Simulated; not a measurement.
# K on Rh(100): change of the work function, part 4 of 5

Aim: the work function of Rh(100) at several coverages of K (hollow site), and the dipole that each adsorbate carries.

Plane-wave DFT, PBE, built-in PAW (the session's first sound run).

So far, work function, upper face (eV): step 2 (the clean slab) 5.08; step 3 (37 atoms, coverage 0.111 ML, cell 3x3) 2.52; step 4 (17 atoms, coverage 0.25 ML, cell 2x2) 1.54.

## 6. The 0.25 ML cell at another level of theory, cutoff 500 eV, functional r2SCAN

This step: plane-wave DFT, r2SCAN, built-in PAW.

The geometry is kept and the functional is r2SCAN; other changes against the main runs: cutoff 420 → 500.

input.yaml reads:

```yaml
crystal:
  lattice:
    - [5.374011537, 0.0, 0.0]
    - [0.0, 5.374011537, 0.0]
    - [0.0, 0.0, 26.78417639]
  atoms:
    - { symbol: Rh, position: [0.25, 0.25, 0.3360192925] }
    - { symbol: Rh, position: [0.0, 0.0, 0.4069566987] }
    - { symbol: Rh, position: [0.25, 0.25, 0.480043107] }
    - { symbol: Rh, position: [-0.0013250106, -0.0013250106, 0.5491092049] }
    - { symbol: Rh, position: [0.25, 0.75, 0.3360192925] }
    - { symbol: Rh, position: [0.0, 0.5, 0.4069566987] }
    - { symbol: Rh, position: [0.25, 0.75, 0.4796557513] }
    - { symbol: Rh, position: [-0.0013250106, 0.5013250106, 0.5491092049] }
    - { symbol: Rh, position: [0.75, 0.25, 0.3360192925] }
    - { symbol: Rh, position: [0.5, 0.0, 0.4069566987] }
    - { symbol: Rh, position: [0.75, 0.25, 0.4796557513] }
    - { symbol: Rh, position: [0.5013250106, -0.0013250106, 0.5491092049] }
    - { symbol: Rh, position: [0.75, 0.75, 0.3360192925] }
    - { symbol: Rh, position: [0.5, 0.5, 0.4069566987] }
    - { symbol: Rh, position: [0.75, 0.75, 0.478908827] }
    - { symbol: Rh, position: [0.5013250106, 0.5013250106, 0.5491092049] }
    - { symbol: K, position: [0.25, 0.25, 0.6486938076] }
kpoints:
  mp_grid: { grid: [6, 6, 1] }
hamiltonian:
  xc: r2scan
scf:
  occupations: { method: fermi_dirac, width: 0.1 }
  convergence: { dr2_threshold: 1.0e-08 }
efield:
  axis: 3
  dipole_correction: true
  ramp_position: 0.97
  ramp_width: 0.06
output:
  write_potential: true
  write_density: true
  volumetric_format: npy
```

Command:

```sh
dft run input.yaml --threads 4 --pin off --max-ram 12288MiB --backend cpu --events-out ev --progress --plain --runs-dir out
```

Numbers of over 12 decimals in the logs are rounded to 6 here.

What it wrote:

```text
[...]
Crystal: 17 atoms, lattice volume = 773.527 Å³
Basis set: ecut = 500 eV, 19565 PW (Γ), exchange–correlation on 160×160×800 points (64 copies of the dense FFT grid, shifted against one another)
Bands: 169, of which v1, the nominal top of the filled ones, is band 141 counted from 1 (140 counted from 0)
Symmetry: 8 space group operations
[...]
k-points: 10 of 36
[...]
SCF iter   1: F=—  HF=-104178.683711 eV  |F-HF|=—  |Δ(HF+E_count)|=         —  Δρ=8.09e-3  dr2=1.19e0  dr2_τ=1.28e-1  ethr=1.77e-3  p=0.524 e·Å  D=1.23e-1 V/Å  ΔV_dip=-3.28 eV  dr2_dipole=8.46e-2  V_vac-E_F(+/−)=1.65/4.93 eV  ⟨swp⟩=7.6  Hψ=6949  notcnv=0  defer=20
[...]
SCF iter  12: F=-104178.852592 eV  HF=-104178.852592 eV  |F-HF|=2.53e-9  |Δ(HF+E_count)|=   6.66e-9  Δρ=3.86e-7  dr2=1.56e-9  dr2_τ=5.47e-11  ethr=3.56e-12  p=0.584 e·Å  D=1.37e-1 V/Å  ΔV_dip=-3.66 eV  dr2_dipole=4.01e-12  V_vac-E_F(+/−)=1.44/5.10 eV  ⟨swp⟩=15.2  Hψ=5271  notcnv=0
SCF 1 converged in 12 iterations: F = -104178.852592 eV  dr2 = 1.56e-9
[...]
SCF converged after 12 iterations
Free energy (F): -104178.852592 eV
[...]
Internal energy: -104177.869481 eV  (E = F + TS)
E sigma→0 (E₀):  -104178.361036 eV
Entropy (-TS):   -0.983111 eV (-57.830 meV/atom)
Fermi energy:    4.354989 eV
Dipole field:    D = 0.136717 V/Å  (p = 0.584434 e·Å, saw-weighted, corrected)
Work function:   Φ+ = 1.4419 eV   Φ− = 5.1038 eV
[...]
--- Band table (eV; the first three rows and the last of 10) ---
  k-point 0: bands = [... 137 lower, 4.4005, 4.5746, 4.6282, 4.8073, 4.8186, 4.8186, 4.8253, 4.8339, ... 24 higher]
  k-point 1: bands = [... 137 lower, 4.4714, 4.4795, 4.5215, 4.6153, 4.6421, 4.6837, 4.7252, 4.8302, ... 24 higher]
  k-point 2: bands = [... 137 lower, 4.2286, 4.3292, 4.3961, 4.4060, 4.4186, 4.4513, 4.6963, 4.7143, ... 24 higher]
  k-point 9: bands = [... 137 lower, 3.3437, 3.3539, 3.3739, 4.0040, 4.0040, 4.0277, 4.0376, 4.0807, ... 24 higher]
```

Wall time 1.9 min (4 threads of Arm Neoverse V1, shared host); peak memory 4.8 GiB.

The column dr2 measures how far the density is from self-consistency, as an energy; F and HF (Harris–Foulkes) agree once it is small.

This step gave:

```
energy at zero smearing        : -104178.3610 eV
work function, upper face      : 1.442 eV
work function, lower face      : 5.104 eV
dipole along the normal        : 0.5844 e·Å
step between the vacuum levels : -3.662 eV
```

The work function comes to 1.44 eV, -0.10 eV from the first level.

## 7. The 0.25 ML cell at another level of theory, cutoff 1197.3 eV, functional PBE

This step: plane-wave DFT, PBE, norm-conserving.

The geometry is kept and the functional is PBE; other changes against the main runs: norm-conserving files and cutoff 420 → 1197.3.

Changes to input.yaml since step 6:

```diff
@@ -26,3 +26,4 @@
 hamiltonian:
-  xc: r2scan
+  xc: pbe
+  pseudopotentials: { kind: nc }
 scf:
```

What it wrote:

```text
[...]
Crystal: 17 atoms, lattice volume = 773.527 Å³
Basis set: ecut = 1197.300995 eV, 72699 PW (Γ)
Bands: 169, of which v1, the nominal top of the filled ones, is band 141 counted from 1 (140 counted from 0)
Symmetry: 8 space group operations
[...]
k-points: 10 of 36
[...]
SCF iter   1: F=—  HF=-51819.874818 eV  |F-HF|=—  |Δ(HF+E_count)|=         —  Δρ=5.44e-2  dr2=3.20e1  ethr=3.10e-3  p=-0.000 e·Å  D=-9.51e-9 V/Å  ΔV_dip=0.00 eV  dr2_dipole=4.17e-1  V_vac-E_F(+/−)=5.87/5.87 eV  ⟨swp⟩=10.4  Hψ=9391  notcnv=0  defer=47
[...]
SCF iter  12: F=-51812.128540 eV  HF=-51812.128540 eV  |F-HF|=6.40e-10  |Δ(HF+E_count)|=  2.40e-10  Δρ=1.31e-7  dr2=3.15e-10  ethr=1.73e-12  p=0.568 e·Å  D=1.33e-1 V/Å  ΔV_dip=-3.56 eV  dr2_dipole=1.17e-10  V_vac-E_F(+/−)=1.54/5.10 eV  ⟨swp⟩=2.4  Hψ=4770  notcnv=0
SCF 1 converged in 12 iterations: F = -51812.128540 eV  dr2 = 3.15e-10
[...]
SCF converged after 12 iterations
an eigenvalue changed by more than its tolerance at an iteration that met the thresholds in force, so the SCF went on 1 time: the last check was not made
the last check of whether an eigenvalue changes by more than its tolerance under the output density was not made (no_room)
Free energy (F): -51812.128540 eV
[...]
Internal energy: -51811.116410 eV  (E = F + TS)
E sigma→0 (E₀):  -51811.622475 eV
Entropy (-TS):   -1.012130 eV (-59.537 meV/atom)
Fermi energy:    4.460392 eV
Dipole field:    D = 0.132795 V/Å  (p = 0.567670 e·Å, saw-weighted, corrected)
Work function:   Φ+ = 1.5397 eV   Φ− = 5.0965 eV
[...]
--- Band table (eV; the first three rows and the last of 10) ---
  k-point 0: bands = [... 137 lower, 4.4880, 4.7142, 4.7575, 4.9106, 4.9121, 4.9121, 4.9219, 4.9240, ... 24 higher]
  k-point 1: bands = [... 137 lower, 4.5814, 4.6116, 4.6506, 4.7117, 4.7511, 4.7740, 4.8169, 4.9537, ... 24 higher]
  k-point 2: bands = [... 137 lower, 4.3452, 4.3889, 4.5113, 4.5211, 4.5276, 4.5496, 4.8011, 4.8165, ... 24 higher]
  k-point 9: bands = [... 137 lower, 3.5008, 3.5040, 3.5235, 4.1113, 4.1113, 4.1261, 4.1387, 4.2092, ... 24 higher]
```

The job ended after 4.8 min (4 threads; peak memory 10 GiB).

Numbers from this step:

```
energy at zero smearing        : -51811.6225 eV
work function, upper face      : 1.540 eV
work function, lower face      : 5.096 eV
dipole along the normal        : 0.5677 e·Å
step between the vacuum levels : -3.557 eV
```

The work function comes to 1.54 eV, -0.00 eV from the first level.

## 8. The 0.25 ML cell at another level of theory, cutoff 2100 eV, functional PBE

This step: plane-wave DFT, PBE, JTH PAW.

The geometry is kept and the functional is PBE; other changes against the main runs: JTH PAW files and cutoff 420 → 2100.

Changes to input.yaml since step 7:

```diff
@@ -27,3 +27,3 @@
   xc: pbe
-  pseudopotentials: { kind: nc }
+  pseudopotentials: { kind: paw, source: jth }
 scf:
```

What it wrote:

```text
[...]
k-point 0: bands = [... 137 lower, 4.5298, 4.7599, 4.8032, 4.9570, 4.9589, 4.9589, 4.9689, 4.9691, ... 24 higher]
  k-point 1: bands = [... 137 lower, 4.6267, 4.6570, 4.6960, 4.7574, 4.7960, 4.8198, 4.8635, 4.9983, ... 24 higher]
  k-point 2: bands = [... 137 lower, 4.3898, 4.4310, 4.5558, 4.5661, 4.5737, 4.5934, 4.8463, 4.8618, ... 24 higher]
  k-point 9: bands = [... 137 lower, 3.5444, 3.5471, 3.5664, 4.1576, 4.1576, 4.1726, 4.1851, 4.2535, ... 24 higher]
[key lines of the parts left out:]
SCF converged after 15 iterations
Free energy (F): -103881.921681 eV
Fermi energy:    4.505139 eV
Dipole field:    D = 0.132841 V/Å  (p = 0.567867 e·Å, saw-weighted, corrected)
Work function:   Φ+ = 1.5401 eV   Φ− = 5.0982 eV
```

Elapsed: 17 min, on 4 threads; peak memory 10 GiB.

The work function comes to 1.54 eV, -0.00 eV from the first level.

## 9. The 0.25 ML cell at another level of theory, cutoff 420 eV, functional LDA

This step: plane-wave DFT, LDA, built-in PAW.

The geometry is kept and the functional is LDA.

Changes to input.yaml since step 8:

```diff
@@ -26,4 +26,3 @@
 hamiltonian:
-  xc: pbe
-  pseudopotentials: { kind: paw, source: jth }
+  xc: lda
 scf:
```

What it wrote:

```text
[...]
Crystal: 17 atoms, lattice volume = 773.527 Å³
Basis set: ecut = 420 eV, 15001 PW (Γ)
Bands: 169, of which v1, the nominal top of the filled ones, is band 141 counted from 1 (140 counted from 0)
Symmetry: 8 space group operations
[...]
k-points: 10 of 36
[...]
k-point 0: bands = [... 137 lower, 4.1369, 4.3587, 4.4016, 4.5482, 4.5491, 4.5491, 4.5579, 4.5652, ... 24 higher]
  k-point 1: bands = [... 137 lower, 4.2160, 4.2537, 4.2923, 4.3431, 4.3902, 4.4064, 4.4516, 4.6332, ... 24 higher]
  k-point 2: bands = [... 137 lower, 3.9768, 4.0024, 4.1479, 4.1577, 4.1630, 4.1753, 4.4351, 4.4513, ... 24 higher]
  k-point 9: bands = [... 137 lower, 3.1326, 3.1326, 3.1514, 3.7380, 3.7380, 3.7523, 3.7655, 3.8394, ... 24 higher]
[key lines of the parts left out:]
SCF converged after 11 iterations
Free energy (F): -101944.898480 eV
Fermi energy:    4.090259 eV
Dipole field:    D = 0.142389 V/Å  (p = 0.608684 e·Å, saw-weighted, corrected)
Work function:   Φ+ = 1.6689 eV   Φ− = 5.4827 eV
```

Run time: 56 s. Hardware: 4 threads; peak memory 3.1 GiB; 3.7 min of CPU time.

The work function comes to 1.67 eV, +0.13 eV from the first level.

## 10. Comparing the runs

Times are for 4 threads of Arm Neoverse V1, shared host. Results by setting:

```tsv
no.	functional	work function, upper face (eV)	dipole along the normal (e·Å)	time	memory (GiB)
1	r2scan	1.442	0.5844	1.9 min	4.8
2	pbe	1.540	0.5677	4.8 min	10
3	pbe	1.540	0.5679	17 min	10
4	lda	1.669	0.6087	56 s	3.1
```

(Part 4 of 5 ends here.)

[Logs are printed without paths, hosts, clocks, repeated set-up lines and the standing remarks that a program may print on its own settings, such as how far it seeks lower states.]

[Hosts, paths, dates, database ids (printed as entryN), source tags and the programs' standing remarks are cut or masked in the printed files.]

[Maps of the electrostatic potential energy from the program leave out the sawtooth potential of an applied field or a dipole correction, so their vacuum need not be flat; planar profiles and work functions include it.]
